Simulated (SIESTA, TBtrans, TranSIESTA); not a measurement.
**Transport through 5 layers of Pd in Nb(110), on the host's in-plane sites**

Aim: how much does the transmission of 5 layers of Pd in Nb(110), on the host's in-plane sites hang on the level of theory, and what does each level cost? The current runs along the third cell vector; the first and last atoms are layers of the leads.

Method: PBE, numerical atomic orbitals (DZP), PseudoDojo norm-conserving files converted to PSML; other levels are named step by step, in the first sound run; inputs show where later runs differ, in SIESTA 5.4.2, TranSIESTA 5.4.2 and TBtrans 5.4.2.

In doubt: a PseudoDojo file used here is known to give poor structures and forces (step 3), which bears on pressures, cells, forces and phonons.

## Step 1: The starting structure

The cell holds 18 atoms: 13 Nb and 5 Pd. Its edges and angles: a = 3.320 Å, b = 2.875 Å, c = 40.328 Å, α = 90.0°, β = 90.0°, γ = 54.7°. Regions: left electrode layer, 4 atoms (4 Nb); scattering region, 10 atoms (5 Nb and 5 Pd); right electrode layer, 4 atoms (4 Nb). The structure's axis is c.

Structure file:

```xyz
18
Lattice="3.3200 0.0000 0.0000 1.6600 2.3476 0.0000 0.0000 0.0000 40.3280" Properties=species:S:1:pos:R:3 pbc="T T T"
Nb    0.0000    0.0000    1.1738
Nb    1.6600    0.0000    3.5214
Nb    0.0000    0.0000    5.8690
Nb    1.6600    0.0000    8.2166
Nb    0.0000    0.0000   10.5642
Nb    1.6600    0.0000   12.9118
Pd    0.0000    0.0000   15.0665
Pd    1.6600    0.0000   17.0284
Pd    0.0000    0.0000   18.9902
Pd    1.6600    0.0000   20.9521
Pd    0.0000    0.0000   22.9139
Nb    1.6600    0.0000   25.0687
Nb    0.0000    0.0000   27.4162
Nb    1.6600    0.0000   29.7638
Nb    0.0000    0.0000   32.1114
Nb    1.6600    0.0000   34.4590
Nb    0.0000    0.0000   36.8066
Nb    1.6600    0.0000   39.1542
```

## Step 2: One principal layer of the lead

First the electrode alone: a periodic run of one principal layer, saved for the self-energies. Its Fermi level is the reference for all that follows.

Input file ELEC.fdf:

```
SystemLabel ELEC
NumberOfAtoms 4
NumberOfSpecies 2
%block ChemicalSpeciesLabel
  1 41 Nb
  2 46 Pd
%endblock ChemicalSpeciesLabel
LatticeConstant 1.0 Ang
%block LatticeVectors
  3.320000 0.000000 0.000000
  1.660000 2.347595 0.000000
  0.000000 0.000000 9.390378
%endblock LatticeVectors
AtomicCoordinatesFormat Ang
%block AtomicCoordinatesAndAtomicSpecies
  0.000000 0.000000 1.173797 1
  1.660000 0.000000 3.521392 1
  0.000000 0.000000 5.868986 1
  1.660000 0.000000 8.216581 1
%endblock AtomicCoordinatesAndAtomicSpecies
XC.Functional GGA
XC.Authors PBE
PAO.BasisSize DZP
PAO.EnergyShift 0.01 Ry
PAO.SplitNorm 0.15
Mesh.Cutoff 300 Ry
ElectronicTemperature 300 K
Spin non-polarized
MaxSCFIterations 200
SCF.MustConverge true
SCF.DM.Tolerance 0.0001
SCF.H.Tolerance 0.001 eV
SCF.Mixer.Method Pulay
SCF.Mixer.Weight 0.05
SCF.Mixer.History 10
WriteMullikenPop 1
%block kgrid.MonkhorstPack
  8 0 0 0.0
  0 10 0 0.0
  0 0 10 0.0
%endblock kgrid.MonkhorstPack
Diag.ParallelOverK true
TS.HS.Save true
TS.DE.Save true
```

The run is started by

```bash
$ OMP_NUM_THREADS=1 mpirun -n 4 siesta ELEC.fdf > dzp.lead.out
```

What it wrote:

```text
[set-up: chosen lines alone; mixer, timer, moment and ruler lines and repeats of a warning are left out throughout]
                           *  WELCOME TO SIESTA  *
reinit: Reading from file ELEC.fdf
reinit: System Label: ELEC
Semicore shell(s) with  8 electrons included in the valence for Nb
Semicore shell(s) with  8 electrons included in the valence for Pd
%block PAO.Basis                 # Define Basis set
# WARNING: This information might be incomplete!
Nb                    5                    # Species label, number of l-shells
 n=4   0   1                         # n, l, Nzeta
   3.051
   1.000
 n=5   0   2                         # n, l, Nzeta
   7.969      5.996
   1.000      1.000
 n=4   1   1                         # n, l, Nzeta
   3.497
   1.000
 n=5   1   1                         # n, l, Nzeta
   7.969
   1.000
 n=4   2   2                         # n, l, Nzeta
   6.142      4.248
   1.000      1.000
Pd                    5                    # Species label, number of l-shells
 n=4   0   1                         # n, l, Nzeta
   2.568
   1.000
 n=5   0   2                         # n, l, Nzeta
   7.504      5.540
   1.000      1.000
 n=4   1   1                         # n, l, Nzeta
   2.914
   1.000
 n=5   1   1                         # n, l, Nzeta
   7.504
   1.000
 n=4   2   2                         # n, l, Nzeta
   4.908      3.224
   1.000      1.000
%endblock PAO.Basis
siesta: System type = bulk
initatomlists: Number of atoms, orbitals, and projectors:      4    76    72
redata: Spin configuration                          = none
redata: Mesh Cutoff                                 =   300.0000 Ry
redata: Max. number of SCF Iter                     =      200
Total number of electrons:    52.000000
siesta: k-grid: Number of k-points = 449
Attempting to read DM from file... Failed...
InitMesh: MESH = 30 x 30 x 100 = 90000
InitMesh: Mesh cutoff (required, used) =   300.000   313.427 Ry
[...]
iscf     Eharris(eV)        E_KS(eV)     FreeEng(eV)     dDmax    Ef(eV) dHmax(eV)
   scf:    1    -6753.920077    -6773.029737    -6773.043103  0.526296 -3.122296  5.699149
   scf:    2    -6774.148938    -6773.594196    -6773.607614  0.037945 -3.204761  5.233260
   scf:    3    -6778.332229    -6776.605354    -6776.622401  0.339897 -4.171601  0.076403
   scf:    4    -6776.608374    -6776.607713    -6776.624326  0.010457 -4.145612  0.102343
   scf:    5    -6776.607936    -6776.607948    -6776.624714  0.003832 -4.204923  0.018670
   scf:    6    -6776.608037    -6776.607994    -6776.624739  0.000463 -4.203969  0.011542
   scf:    7    -6776.608112    -6776.608056    -6776.624758  0.000557 -4.199748  0.000582
mix: Pulay -- inversion failed, > SVD [rank/size] 4 / 6
   scf:    8    -6776.608057    -6776.608057    -6776.624758  0.000004 -4.199766  0.000573
SCF Convergence by DM+H criterion
max |DM_out - DM_in|         :     0.0000036817
max |H_out - H_in|      (eV) :     0.0005731432
SCF cycle converged after 8 iterations
[...]
siesta: E_KS(eV) =            -6776.6081
[...]
Max    0.000004    constrained
[...]
siesta: Final energy (eV):
siesta:  Band Struct. =   -1416.972876
siesta:       Kinetic =    1966.733172
siesta:       Hartree =     814.120893
siesta:         Edftu =       0.000000
siesta:       Eso     =       0.000000
siesta:    Ext. field =       0.000000
siesta:         Exch. =   -1319.419851
siesta:         Corr. =     -99.458149
siesta:     Bulk bias =       0.000000
siesta:   Exch.-corr. =   -1418.878001
siesta:  Ion-electron =   -3939.891244
siesta:       Ion-ion =   -4198.692877
siesta:       Ekinion =       0.000000
siesta: D3 dispersion =       0.000000
siesta:         Total =   -6776.608057
siesta:         Fermi =      -4.199766
[...]
WARNING: BASIS_ENTHALPY and BASIS_HARRIS_ENTHALPY files are deprecated. They will be removed in future releases.
[...]
Mulliken Atomic Populations:
Atom #   charge [q] valence [e]  Species
     1     0.000000   13.000000  Nb
     2     0.000000   13.000000  Nb
     3    -0.000000   13.000000  Nb
     4    -0.000000   13.000000  Nb
--------------------
 Total     0.000000
[...]
Job completed
Job completed
```

It took 11 s on 4 MPI ranks of AMD EPYC 9R14 (Zen 4), shared host; peak memory 0.79 GiB.

This step gave:

- free energy: -6776.6248 eV
- Fermi energy: -4.200 eV
- orbitals: 76
- largest coupling past the next principal layer: 0 eV

SIESTA lists orbital radii in bohr. The longest on the lead's atoms, 7.97 bohr, is 4.22 Å, so two such orbitals overlap up to 8.43 Å; the nearest atoms of layers two apart are 11.85 Å apart. The projectors of the pseudopotentials let the Hamiltonian reach a little farther than the overlap.

A principal layer may touch only the next one. The stored Hamiltonian has no element past the next layer.

## Step 3: The junction at zero bias, case PBE, DZP

This step: PBE, numerical atomic orbitals (DZP), PseudoDojo norm-conserving files converted to PSML; open system by non-equilibrium Green functions (TranSIESTA 5.4.2).

The scattering region is made self-consistent with the leads attached; the density comes from a contour in the complex plane, and the charge is free to flow in or out.

Input file DEV.fdf:

```
SystemLabel DEV
NumberOfAtoms 18
NumberOfSpecies 2
%block ChemicalSpeciesLabel
  1 41 Nb
  2 46 Pd
%endblock ChemicalSpeciesLabel
LatticeConstant 1.0 Ang
%block LatticeVectors
  3.320000 0.000000 0.000000
  1.660000 2.347595 0.000000
  0.000000 0.000000 40.328017
%endblock LatticeVectors
AtomicCoordinatesFormat Ang
%block AtomicCoordinatesAndAtomicSpecies
  0.000000 0.000000 1.173797 1
  1.660000 0.000000 3.521392 1
  0.000000 0.000000 5.868986 1
  1.660000 0.000000 8.216581 1
  0.000000 0.000000 10.564175 1
  1.660000 0.000000 12.911770 1
  0.000000 0.000000 15.066496 2
  1.660000 0.000000 17.028354 2
  0.000000 0.000000 18.990211 2
  1.660000 0.000000 20.952069 2
  0.000000 0.000000 22.913927 2
  1.660000 0.000000 25.068653 1
  0.000000 0.000000 27.416247 1
  1.660000 0.000000 29.763842 1
  0.000000 0.000000 32.111436 1
  1.660000 0.000000 34.459031 1
  0.000000 0.000000 36.806625 1
  1.660000 0.000000 39.154220 1
%endblock AtomicCoordinatesAndAtomicSpecies
XC.Functional GGA
XC.Authors PBE
PAO.BasisSize DZP
PAO.EnergyShift 0.01 Ry
PAO.SplitNorm 0.15
Mesh.Cutoff 300 Ry
ElectronicTemperature 300 K
Spin non-polarized
MaxSCFIterations 200
SCF.MustConverge true
SCF.DM.Tolerance 0.002
SCF.H.Tolerance 0.03 eV
TS.SCF.DM.Tolerance 0.0001
TS.SCF.H.Tolerance 2.205e-04 Ry
SCF.Mixer.Method Pulay
SCF.Mixer.Weight 0.05
SCF.Mixer.History 10
WriteMullikenPop 1
%block kgrid.MonkhorstPack
  8 0 0 0.0
  0 10 0 0.0
  0 0 2 0.0
%endblock kgrid.MonkhorstPack
%block TS.Elecs
  Left
  Right
%endblock TS.Elecs
%block TS.Elec.Left
  HS ELEC.TSHS
  DM-init bulk
  chemical-potential Left
  semi-inf-direction -A3
  electrode-position 1
  bulk true
  Eta 0.0001 eV
  Out-of-core true
  tbt.Out-of-core false
%endblock TS.Elec.Left
%block TS.Elec.Right
  HS ELEC.TSHS
  DM-init bulk
  chemical-potential Right
  semi-inf-direction +A3
  electrode-position end -1
  bulk true
  Eta 0.0001 eV
  Out-of-core true
  tbt.Out-of-core false
%endblock TS.Elec.Right
%block TS.ChemPots
  Left
  Right
%endblock TS.ChemPots
%block TS.ChemPot.Left
  mu V/2
  contour.eq
    begin
      C-Left
      T-Left
    end
%endblock TS.ChemPot.Left
%block TS.Contour.C-Left
  part circle
  from -110.0 eV + V/2 to -10 kT + V/2
  points 40
  method g-legendre
%endblock TS.Contour.C-Left
%block TS.Contour.T-Left
  part tail
  from prev to inf
  points 10
  method g-fermi
%endblock TS.Contour.T-Left
%block TS.ChemPot.Right
  mu -V/2
  contour.eq
    begin
      C-Right
      T-Right
    end
%endblock TS.ChemPot.Right
%block TS.Contour.C-Right
  part circle
  from -110.0 eV - V/2 to -10 kT - V/2
  points 40
  method g-legendre
%endblock TS.Contour.C-Right
%block TS.Contour.T-Right
  part tail
  from prev to inf
  points 10
  method g-fermi
%endblock TS.Contour.T-Right
TS.Elecs.Neglect.Principal true
TS.Contours.Eq.Pole 2.5 eV
%block TS.Contours.nEq
  neq
%endblock TS.Contours.nEq
%block TS.Contour.nEq.neq
  part line
  from -|V|/2 - 5 kT to |V|/2 + 5 kT
  delta 0.02 eV
  method mid-rule
%endblock TS.Contour.nEq.neq
Diag.ParallelOverK true
SaveElectrostaticPotential true
DM.UseSaveDM true
SolutionMethod transiesta
TS.Voltage 0 eV
TS.SCF.dQ.Converge false
TS.Contours.nEq.Eta 0.005 eV
```

The run is started by

```bash
$ OMP_NUM_THREADS=1 mpirun -n 4 siesta DEV.fdf > dzp.scf0.out
```

What it wrote:

```text
[set-up: chosen lines alone; mixer, timer, moment and ruler lines and repeats of a warning are left out throughout]
                           *  WELCOME TO SIESTA  *
reinit: Reading from file DEV.fdf
reinit: System Label: DEV
Semicore shell(s) with  8 electrons included in the valence for Nb
Semicore shell(s) with  8 electrons included in the valence for Pd
# WARNING: This information might be incomplete!
siesta: System type = bulk
initatomlists: Number of atoms, orbitals, and projectors:     18   342   324
redata: Spin configuration                          = none
redata: Mesh Cutoff                                 =   300.0000 Ry
redata: Max. number of SCF Iter                     =      200
Total number of electrons:   259.000000
siesta: k-grid: Number of k-points = 93
Electrode: Left has very few k-points in the semi-infinite direction, at least 20 is recommended.
ts: Voltage                                         =    0.0000 Volts
ts: Electronic temperature                          =  300.000000 K
ts: Solution method                                 =    BTD
ts:           >> Electrodes <<
ts: >> Left
ts:   Semi-infinite direction for electrode         = negative wrt. E3
ts:   Chemical shift                                =    0.000000 eV
ts:   Electronic temperature                        =  300.000000 K
ts:   Bulk H, S in electrode region                 =    T
ts: >> Right
ts:   Semi-infinite direction for electrode         = positive wrt. E3
ts:   Chemical shift                                =    0.000000 eV
ts:   Electronic temperature                        =  300.000000 K
ts:   Bulk H, S in electrode region                 =    T
ts:            >> Residual contour <<
ts:    Number of poles                              =   16
ts:          >> Equilibrium contour <<
 Left principal cell is perfect!
 Right principal cell is perfect!
Attempting to read DM, EDM from TSDE file... Failed...
Attempting to read DM from file... Failed...
transiesta: Initialization run using siesta
InitMesh: MESH = 30 x 30 x 432 = 388800
InitMesh: Mesh cutoff (required, used) =   300.000   317.143 Ry
[...]
iscf     Eharris(eV)        E_KS(eV)     FreeEng(eV)     dDmax    Ef(eV) dHmax(eV)
   scf:    1   -39163.693953   -40045.102930   -40045.149075  0.526710 -3.262668360.933804
   scf:    2   433735.252108   112820.476484   112820.448368  3.344056  5.293147**********
   scf:    3   -60280.343450   -39231.940951   -39231.982776  3.367346 -3.362785584.195719
   scf:    4   -38832.571335   -40223.559877   -40223.608076  0.714434 -3.334787266.995304
   scf:    5   -40463.143582   -40366.594486   -40366.644155  0.089367 -3.385874144.028355
   scf:    6   -40319.458558   -40427.119738   -40427.172238  0.309422 -3.630104 75.498241
   scf:    7   -40303.758281   -40376.111386   -40376.161707  0.053436 -3.688155156.953656
   scf:    8   -40308.844277   -40346.063700   -40346.113899  0.028105 -3.734832189.706208
   scf:    9   -40266.314805   -40422.084388   -40422.136217  0.236320 -4.018714 91.845756
   scf:   10   -40435.977618   -40429.712484   -40429.763919  0.058510 -4.298498 77.089414
   scf:   11   -40412.810119   -40445.393027   -40445.445183  0.153896 -4.465727 49.874655
   scf:   12   -40444.443240   -40448.021637   -40448.083930  0.117145 -5.204008 18.092052
[... 59 further cycles ...]
ts-scf:   44   -46049.296404   -46049.301677   -46049.301677  0.000082 -5.270842  0.007926
ts-q:         D        E1        C1        E2        C2         dQ
ts-q:   154.020    51.019     0.985    51.019     0.976 -0.638E-03
ts-scf:   45   -46049.318773   -46049.310195   -46049.310195  0.000178 -5.270842  0.006965
ts-q:   154.020    51.019     0.985    51.019     0.976 -0.575E-03
ts-scf:   46   -46049.312935   -46049.311539   -46049.311539  0.000044 -5.270842  0.007791
ts-q:   154.020    51.019     0.985    51.019     0.976 -0.640E-03
ts-scf:   47   -46049.311831   -46049.311712   -46049.311712  0.000048 -5.270842  0.007908
ts-q:   154.020    51.019     0.985    51.019     0.976 -0.684E-03
ts-scf:   48   -46049.313449   -46049.312598   -46049.312598  0.000100 -5.270842  0.007670
ts-q:   154.020    51.019     0.985    51.019     0.976 -0.707E-03
ts-scf:   49   -46049.312675   -46049.312646   -46049.312646  0.000037 -5.270842  0.005318
ts-q:   154.020    51.019     0.985    51.019     0.976 -0.717E-03
ts-scf:   50   -46049.310063   -46049.311358   -46049.311358  0.000062 -5.270842  0.010178
ts-q:   154.020    51.019     0.985    51.019     0.976 -0.739E-03
ts-scf:   51   -46049.310666   -46049.311021   -46049.311021  0.000019 -5.270842  0.010216
ts-q:   154.020    51.019     0.985    51.019     0.976 -0.701E-03
ts-scf:   52   -46049.316059   -46049.313525   -46049.313525  0.000078 -5.270842  0.004220
ts-q:   154.020    51.019     0.985    51.019     0.976 -0.688E-03
ts-scf:   53   -46049.310259   -46049.311887   -46049.311887  0.000100 -5.270842  0.009575
ts-q:   154.020    51.019     0.985    51.019     0.976 -0.618E-03
ts-scf:   54   -46049.321939   -46049.316885   -46049.316885  0.000128 -5.270842  0.004701
ts-q:   154.020    51.019     0.985    51.019     0.976 -0.659E-03
ts-scf:   55   -46049.317901   -46049.317409   -46049.317409  0.000091 -5.270842  0.002380
SCF Convergence by DM+H criterion
max |DM_out - DM_in|         :     0.0000914365
max |H_out - H_in|      (eV) :     0.0023795252
     Q(TS) - Q(dev)          :    -0.0006592425
SCF cycle converged after 55 iterations
[...]
siesta: E_KS(eV) =           -40453.2037
[...]
Max    1.379999    constrained
[...]
Max    1.379999    constrained
[...]
transiesta: Charge distribution, target =    259.00000
Total charge                  [Q]  :    258.99934
Device                        [D]  :    154.01973
Left                          [E1] :    51.01906
Left                 / device [C1] :     0.98483
Right                         [E2] :    51.01906
Right                / device [C2] :     0.97572
Other                         [O]  :      0.98094
Excess charge                [dQ]  : -6.59243E-04
[...]
siesta: Final energy (eV):
siesta:  Band Struct. =   -7737.998802
siesta:       Kinetic =   12566.027721
siesta:       Hartree =   34609.712651
siesta:         Edftu =       0.000000
siesta:       Eso     =       0.000000
siesta:    Ext. field =       0.000000
siesta:         Exch. =   -7002.202620
siesta:         Corr. =    -486.396505
siesta:     Bulk bias =       0.000000
siesta:   Exch.-corr. =   -7488.599125
siesta:  Ion-electron =  -83659.875381
siesta:       Ion-ion =    3519.530478
siesta:       Ekinion =       0.000000
siesta: D3 dispersion =       0.000000
siesta:         Total =  -40453.203656
ts:         E-dN  =       0.000000
ts:     Band Stru =   -4810.694086
ts:       Kinetic =    8642.545760
ts:      Ion-elec =  -85332.507174
ts:         Total =  -46049.317409
siesta:         Fermi =      -5.270842
siesta: Atomic forces (eV/Ang):
siesta:      1    0.000000   -0.000000    0.002396
siesta:      2   -0.000000    0.000000   -0.000612
siesta:      3    0.000002    0.000002   -0.014281
siesta:      4   -0.000001   -0.000002   -0.149973
siesta:      5   -0.000001    0.000001   -0.002623
siesta:      6   -0.000000    0.000000   -0.192185
siesta:      7    0.000000   -0.000001   -1.379999
siesta:      8    0.000000    0.000000    0.336428
siesta:      9    0.000000    0.000000    0.000284
siesta:     10    0.000000    0.000000   -0.336599
siesta:     11    0.000000   -0.000001    1.379619
siesta:     12   -0.000000    0.000000    0.195439
siesta:     13    0.000000    0.000000   -0.102447
siesta:     14   -0.000002    0.000001   -0.014931
siesta:     15   -0.000001   -0.000001    0.303389
siesta:     16    0.000002    0.000000   -0.020668
siesta:     17    0.000000    0.000000    0.001245
siesta:     18    0.000000    0.000000   -0.001722
siesta: ----------------------------------------
siesta:    Tot   -0.000000   -0.000000    0.002759
[...]
WARNING: BASIS_ENTHALPY and BASIS_HARRIS_ENTHALPY files are deprecated. They will be removed in future releases.
[...]
Mulliken Atomic Populations:
Atom #   charge [q] valence [e]  Species
     1     0.000000   13.000000  Nb
     2     0.000000   13.000000  Nb
     3     0.000625   12.999375  Nb
     4    -0.002571   13.002571  Nb
     5     0.033347   12.966653  Nb
     6     0.037916   12.962084  Nb
     7    -0.029677   18.029677  Pd
     8    -0.041189   18.041189  Pd
     9     0.004288   17.995712  Pd
    10    -0.041416   18.041416  Pd
    11    -0.030120   18.030120  Pd
    12     0.038170   12.961830  Nb
    13     0.031133   12.968867  Nb
    14    -0.002457   13.002457  Nb
    15     0.002846   12.997154  Nb
    16    -0.000236   13.000236  Nb
    17     0.000000   13.000000  Nb
    18    -0.000000   13.000000  Nb
--------------------
 Total     0.000659
[...]
Job completed
Job completed
```

It took 6.5 min on 4 MPI ranks; peak memory 1.2 GiB.

This step gave:

```yaml
orbitals: 342
excess_charge_of_the_open_region: -6.59e-4 e
```

The open region is not held to a fixed charge; it ends 6.6e-4 electron under neutrality, which is small. The largest force on an atom between the electrode layers and over 3 Å from them is 1.4 eV/Å, so this geometry lies well off its minimum at this level.

[end of part 1 of 4]

[Logs are printed without paths, hosts, clocks, repeated set-up lines and the standing remarks that a program may print on its own settings, such as how far it seeks lower states.]

[Hosts, paths, dates, database ids (printed as entryN), source tags and the programs' standing remarks are cut or masked in the printed files.]

[The hand estimate by Mott's formula is printed only where it lies within 25 % of the full integral.]
